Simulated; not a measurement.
# MoS2 monolayer (2H): heat capacity C_V against temperature, fitted and tested on a withheld row

System: MoS2 monolayer (2H), 1 Mo and 2 S in the cell. Cell as run: a = 3.140, b = 3.140, c = 30.000 Å, angles 90.0, 90.0, 120.0°, 3 atoms. From the study “MoS2 monolayer (2H): from the cell to its phonons”.

Method: DFT PBEsol, scalar-relativistic, plane waves, PAW. Settings shared by all rows: cutoff 420 eV, 12×12×1 k-mesh, 6×6×1 q-mesh, fixed occupations. Values taken over the cell's volume include its vacuum. The program's warnings: phonon interpolation lacks quadrupole term. Without the field, the optical modes at Γ span 286 to 472 cm⁻¹. In a sheet or slab the interpolated bending branch near Γ is rough, since the rotational sum rule isn't imposed. The starting cell was built on a prototype and not taken from a measurement. These are harmonic frequencies at zero temperature: anharmonic shifts, linewidths and thermal expansion are left out.

Harmonic thermodynamic functions per atom, from the density of states. Interpolated from a 6×6×1 q mesh.

Computed values, one withheld:

```tsv
temperature (K)	heat capacity C_V (J/mol-atom/K)
0	0.00
100	8.09
200	17.11
300	20.86
400	22.50
500	23.33
600	?
700	24.09
800	24.28
900	24.42
1000	24.51
```

Fit the rows given and predict the heat capacity C_V at temperature = 600 K.

**Law.** At high temperature the harmonic heat capacity approaches 3R as C_V = 3R (1 − Θ²/20T² + b/T⁴), a parabola in 1/T², with Θ the second-moment Debye temperature. Only rows above 0.85 × 3R are used. In symbols, C_V = c0 + c1 w + c2 w², w = 10⁴/T², with heat capacity C_V in J/mol-atom/K.

**Fit.** Least squares on 6 rows gives c0 = 24.925, c1 = -41.8646 and c2 = 49.1073.

```tsv
temperature (K)	w	computed	fit	computed − fit
400	0.0625	22.50	22.500	0.000
500	0.04	23.33	23.329	0.001
700	0.020408	24.09	24.091	-0.001
800	0.015625	24.28	24.283	-0.003
900	0.012346	24.42	24.416	0.004
1000	0.01	24.51	24.511	-0.001
```

The intercept, 24.93, stands against 3R = 24.94 J/(mol K). From the linear term, Θ = √(−20 × 10⁴ c1 / c0) = 580 K.

**Prediction.** At temperature = 600 K, w = 0.027778, so the law predicts 23.800 J/mol-atom/K. The computed value is 23.80 J/mol-atom/K, within one unit of its last digit of the prediction. The row lies between fitted rows, so this is an interpolation. The miss is of the size of the rounding of the printed values.

Cost of the run (DFPT phonons, PBEsol, MoS2, 3 atoms, k-mesh 12×12×1, cutoff 420 eV, q-mesh 6×6×1): 4 min of wall time on 8 threads of Arm Neoverse V1, shared host.

[Logs are printed without paths, hosts, clocks, repeated set-up lines and the standing remarks that a program may print on its own settings, such as how far it seeks lower states.]

[Hosts, paths, dates, database ids (printed as entryN), source tags and the programs' standing remarks are cut or masked in the printed files.]
